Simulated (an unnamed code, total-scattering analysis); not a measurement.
# Al2O3: neutron weights and totals by hand

A simulated model of Al2O3 at 2500 K, fixed volume (mean pressure -3.4 GPa), from ab initio molecular dynamics with the unnamed code (LDA, plane waves, PAW default files, Langevin thermostat, no spin, fixed volume). The average runs over 1.74 ps of 70 atoms, so shells between rare elements are rough. Mean temperature 2444 K, largest m.s.d. 2.08 Å², energy drift +14 meV an atom (last third less first, no steady trend), Langevin friction 10 ps⁻¹; the first quarter of the run is discarded. Start: last frame of a classical run of this cell at the same density and temperature. So short a stretch relaxes bonds and nearest shells but still remembers its start. It is a liquid as far as so short a run tells. Atom fractions Al 0.4000, O 0.6000; masses Al 26.982, O 15.999 u; density 2.8500 g/cm³; coherent lengths Al 3.449, O 5.8037 fm. Faber–Ziman partials at a few Q:

| Q (Å⁻¹) | S O–O | S Al–O | S Al–Al |
| --- | --- | --- | --- |
| 2.70 | 2.554 | -0.850 | 2.235 |
| 4.20 | 0.811 | 1.578 | 1.364 |
| 4.60 | 1.080 | 1.557 | 1.331 |

The pair function g(AlO), r in Å, every 0.06 Å up to its first minimum: 1.47 0.04, 1.53 0.26, 1.59 1.10, 1.65 2.92, 1.71 4.84, 1.77 5.57, 1.83 5.18, 1.89 3.97, 1.95 2.89, 2.01 2.08, 2.07 1.43, 2.13 0.96, 2.19 0.69, 2.25 0.51, 2.31 0.37, 2.37 0.36, 2.43 0.28, 2.49 0.28, 2.55 0.24.

**Tasks.** (a) The number density. (b) The neutron weights. (c) The neutron S(Q) at the listed Q. (d) The Bhatia–Thornton terms S_NN and S_CC there. (e) The number of O around Al.

(a) The mean mass is 0.4000×26.982 + 0.6000×15.999 = 20.392 u, so ρ₀ = 2.8500/(20.392 × 1.66054) = 0.08417 Å⁻³.

(b) ⟨b⟩ = 0.4000×3.449 + 0.6000×5.8037 = 4.862 fm. The weight of a pair is ci cj bi bj (2 − δij)/⟨b⟩²: O–O 0.513, Al–O 0.406, Al–Al 0.081; they sum to 1.000.

(c) S = 1 + Σ w (Sij − 1). At 2.70 Å⁻¹: 1 + 0.797 − 0.752 + 0.099 = 1.144; O–O pushes up most; Al–O pulls down most. At 4.20 Å⁻¹: 1 − 0.097 + 0.235 + 0.029 = 1.167; Al–O pushes up most; O–O pulls down most. At 4.60 Å⁻¹: 1 + 0.041 + 0.226 + 0.027 = 1.294; Al–O pushes up most.

(d) S_NN = c₁²S₁₁ + c₂²S₂₂ + 2c₁c₂S₁₂ and S_CC = c₁c₂[1 + c₁c₂(S₁₁ + S₂₂ − 2S₁₂)], with 1 = Al: 2.70 Å⁻¹: S_NN = 0.87, S_CC/(c₁c₂) = 2.56; 4.20 Å⁻¹: S_NN = 1.27, S_CC/(c₁c₂) = 0.76; 4.60 Å⁻¹: S_NN = 1.35, S_CC/(c₁c₂) = 0.83. A random mixture has S_CC/(c₁c₂) = 1; a value well above it means concentration waves of period 2π/Q: alternation near the main peak or below it, clustering toward Q = 0.

(e) n = 4πρ₀ c(O) Σ r² g Δr. The sum Σ r² g over the listed points is 119.3 Å², so n = 4π × 0.08417 × 0.6000 × 119.3 × 0.06 = 4.54; counting pairs in the frames up to 2.58 Å gives 4.54. By balance, each O has n c(Al)/c(O) = 3.03 Al.

Run time: 1.9 h on 4 threads of Arm Neoverse V1, shared host (unnamed code, dynamics stopped short of 1644 steps, LDA, Al2O3, 70 atoms, k-mesh 1×1×1, cutoff 420 eV).
